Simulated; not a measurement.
# What other settings do to the phonons of In2S (model cell, started as antifluorite)

Aim: a phonon run on In2S (model cell, started as antifluorite) at the usual settings, then tests of other inputs against it.

Program: an electronic-structure code. Level of theory: DFT PBEsol, scalar-relativistic, plane waves, PAW. Results are calculated unless marked as measured.

Report form: the programs' logs are mostly left out.

The structure was built from a prototype and need not be the compound's stable phase.

## 1. Set-up

It takes space group Fm-3m (No. 225, cubic). The conventional cell has a = 6.978 Å, b = 6.978 Å, c = 6.978 Å, α = 90.00°, β = 90.00°, γ = 90.00°. Nearest to S lie 8 In at 3.02 Å. Nearest to In lie 4 S at 3.02 Å. Farther neighbours and most contacts between anions are not listed.

Structure file:

```cif
data_structure
_symmetry_space_group_name_H-M 'P 1'
_symmetry_Int_Tables_number 1
_cell_length_a 4.9343
_cell_length_b 4.9343
_cell_length_c 4.9343
_cell_angle_alpha 60.000
_cell_angle_beta 60.000
_cell_angle_gamma 60.000
_cell_volume 84.95
loop_
_atom_site_label
_atom_site_type_symbol
_atom_site_fract_x
_atom_site_fract_y
_atom_site_fract_z
_atom_site_occupancy
S1 S 0.00000 0.00000 0.00000 1
In2 In 0.25000 0.25000 0.25000 1
In3 In 0.75000 0.75000 0.75000 1
```

## 2. Modes at Γ

The cell comes from relaxations at this level that are not shown. The zone centre comes first: it holds the modes that light can see, as far as symmetry allows. No field response is asked, since the mesh shows no gap.

Input file input.yaml:

```yaml
crystal:
  lattice:
    - [0.0, 3.4890740757, 3.4890740757]
    - [3.4890740757, 0.0, 3.4890740757]
    - [3.4890740757, 3.4890740757, 0.0]
  atoms:
    - { symbol: S, position: [0.0, 0.0, 0.0] }
    - { symbol: In, position: [0.25, 0.25, 0.25] }
    - { symbol: In, position: [0.75, 0.75, 0.75] }
kpoints:
  mp_grid: { grid: [10, 10, 10] }
hamiltonian:
  xc: pbesol
scf:
  occupations: { method: methfessel_paxton, width: 0.15 }
output:
  eigenvalues: true
phonons:
  method: dfpt
```

The run is started by

```
dft run input.yaml --threads 4 --pin off --max-ram 7168MiB --backend cpu --events-out ev --progress --plain --runs-dir out
```

Run time: 10 s. Hardware: 4 threads of Intel Xeon 6975P-C (Granite Rapids), shared host; peak memory 0.99 GiB.

Numbers from this step:

```yaml
volume_per_atom: 28.32 Å³
gap_on_the_k_mesh: 0 eV
sum_rule_residual_before_enforcement: 4.19e-5 eV/Å²
point_group: m-3m
highest_optical_mode_at_the_zone_centre_no_lo_to_term: 119.8 cm⁻¹
lowest_optical_zone_centre_mode: 80.55 cm⁻¹
```

Patterns of degenerate modes are one choice out of their space. The modes at Γ (shares of kinetic energy by element, %):

```
mode  frequency (cm⁻¹)  symmetry  S %  In %
   1               0.0  acoustic   12    88
   2               0.0  acoustic   12    88
   3               0.0  acoustic   12    88
   4              80.5       T2g    0   100
   5              80.5       T2g    0   100
   6              80.5       T2g    0   100
   7             119.8       T1u   88    12
   8             119.8       T1u   88    12
   9             119.8       T1u   88    12
```

Displacements in mode 5 (80.5 cm⁻¹), the largest set to 1:
```
S1   0.00  0.00  0.00
In2  0.00 -0.75  1.00
In3  0.00  0.75 -1.00
```

Displacements in mode 7 (119.8 cm⁻¹), the largest set to 1:
```
S1   0.00  0.00  1.00
In2  0.00  0.00 -0.14
In3  0.00  0.00 -0.14
```

Before it was imposed, the acoustic sum rule was missed by 4.2e-5 eV/Å². Small misses are needed for a sound result but don't prove that mesh and cutoff are converged. The lowest optical mode is real, 80.5 cm⁻¹.

## 3. Phonons on a q mesh

Stability and thermal properties need the whole zone. Linear response on a 2×2×2 q mesh gives force constants as far as a supercell of that size would.

Edit input.yaml of step 2 so:

```diff
@@ -19 +19,8 @@
   method: dfpt
+  qmesh: [2, 2, 2]
+  temperatures: { t_max: 1000, t_step: 50 }
+  qpath:
+    path:
+      - [[0.0, 0.0, 0.0], [0.5, 0.0, 0.5], [0.625, 0.25, 0.625]]
+      - [[0.375, 0.375, 0.75], [0.0, 0.0, 0.0], [0.5, 0.5, 0.5], [0.5, 0.25, 0.75], [0.5, 0.0, 0.5]]
+    npoints: 10
```

The job ended after 48 s (4 threads; peak memory 1.5 GiB).

This step gave:

```
sum-rule residual before enforcement                    : 4.20e-5 eV/Å²
lowest frequency on the path                            : -131.3 cm⁻¹
highest frequency on the path or at a solved wavevector : 119.8 cm⁻¹
lowest mode on the q mesh (acoustic modes at Γ apart)   : -131.3 cm⁻¹
```

Frequencies (cm⁻¹) solved at each irreducible wavevector; negative means imaginary. Frequencies by wavevector, by row:

```
q in reciprocal lattice units  star  mode 1  mode 2  mode 3  mode 4  mode 5  mode 6  mode 7  mode 8  mode 9
                        0 0 0     1       0       0       0    80.5    80.5    80.5   119.8   119.8   119.8
                     0 0 -0.5     4  -119.6   -52.2   -52.2    61.8    61.8    70.7    78.7   101.1   101.1
                  0 -0.5 -0.5     3  -131.3  -131.3    34.5    39.4    39.4    59.4    84.7     101     101
```

Symmetry leaves 3 wavevectors to solve. The lowest mode among them, the acoustic zeros apart, lies at q = (0, -0.5, -0.5) and is imaginary, 131.3i cm⁻¹, so the energy falls along it.

## 4. Test: Anderson mixing at beta 1.5

The change under test: Anderson mixing at beta 1.5. Strong mixing can keep the SCF from settling. Against the base run the input also has no q mesh and a cap on SCF iterations.

input.yaml, the sections that differ from step 3:

```yaml
scf:
  occupations: { method: methfessel_paxton, width: 0.15 }
  max_iter: 100
  mixing: { algorithm: anderson, beta: 1.5, ndim: 1, preconditioner: none }
phonons:
  method: dfpt
# crystal, kpoints, hamiltonian, output: as in step 3
```

The job ended after 0.02 s (4 threads; peak memory 0.15 GiB).

The input was rejected at the start.

The program's message: “Error: invalid value for `scf.mixing.beta`: must be finite and in (0, 1]; got 1.5”

The fault put into the input: mixing far too strong.

## 5. Test: a typed displacement of 0.01 Å

The change under test: a typed displacement of 0.01 Å. A short step drowns in force noise and a long one picks up anharmonic terms. Against the base run the input also has finite displacements, to which this key belongs, in place of linear response, in a 2×2×2 supercell.

input.yaml, the sections that differ from step 4:

```yaml
scf:
  occupations: { method: methfessel_paxton, width: 0.15 }
phonons:
  method: fd
  supercell: [2, 2, 2]
  temperatures: { t_max: 1000, t_step: 50 }
  qpath:
    path:
      - [[0.0, 0.0, 0.0], [0.5, 0.0, 0.5], [0.625, 0.25, 0.625]]
      - [[0.375, 0.375, 0.75], [0.0, 0.0, 0.0], [0.5, 0.5, 0.5], [0.5, 0.25, 0.75], [0.5, 0.0, 0.5]]
    npoints: 10
  amplitude: 0.01
# crystal, kpoints, hamiltonian, output: as in step 4
```

Run time: 60 s. Hardware: 4 threads; peak memory 3.8 GiB.

The run was cut off at the time limit after its SCF cycle had converged; no result of it is taken.

The program's message: “Warning: render”

## 6. Test: listed wavevectors

The change under test: listed wavevectors. Wavevectors can be solved one by one, with no interpolation.

input.yaml, the sections that differ from step 5:

```yaml
phonons:
  method: dfpt
  qpoints: [[0.5, 0, 0], [0.5, 0.5, 0], [0.25, 0, 0]]
# crystal, kpoints, hamiltonian, scf, output: as in step 5
```

Elapsed: 3.9 s, on 4 threads; peak memory 0.92 GiB.

The run ended with an error after its SCF cycle had converged; no result of it is taken.

The program's message: “the 10x10x10 k mesh cannot serve 1 of the 3 requested q, among them q = (0.25, 0, 0) of phonons.qpoints (the mesh's divisions times q: (2.5, 0, 0)), which it misses, and this state has partly filled b …”

## 7. Outcome

```json
{"highest optical mode at the zone centre (no LO-TO term), base": "120 cm⁻¹", "lowest optical zone-centre mode, base": "80.5 cm⁻¹"}
```

What this shows: With Anderson mixing at beta 1.5 the run was refused at the start: mixing far too strong. With a typed displacement of 0.01 Å the run was stopped at its time limit after 60 s, which says nothing on the setting. With listed wavevectors the run ended with an error. The base run itself has imaginary modes: it ran to its end, but the structure is not a minimum. With no gap, or one that is small against the smearing, the frequencies hang on the k mesh and the smearing, most of all near Kohn anomalies. A phonon run warned that its eigensolver left some bands unconverged in a pass. The starting cell was built on a prototype and not taken from a measurement, so the phase need not exist. These are harmonic frequencies at zero temperature: anharmonic shifts, linewidths and thermal expansion are left out.

[Logs are printed without paths, hosts, clocks, repeated set-up lines and the standing remarks that a program may print on its own settings, such as how far it seeks lower states.]

[Hosts, paths, dates, database ids (printed as entryN), source tags and the programs' standing remarks are cut or masked in the printed files.]
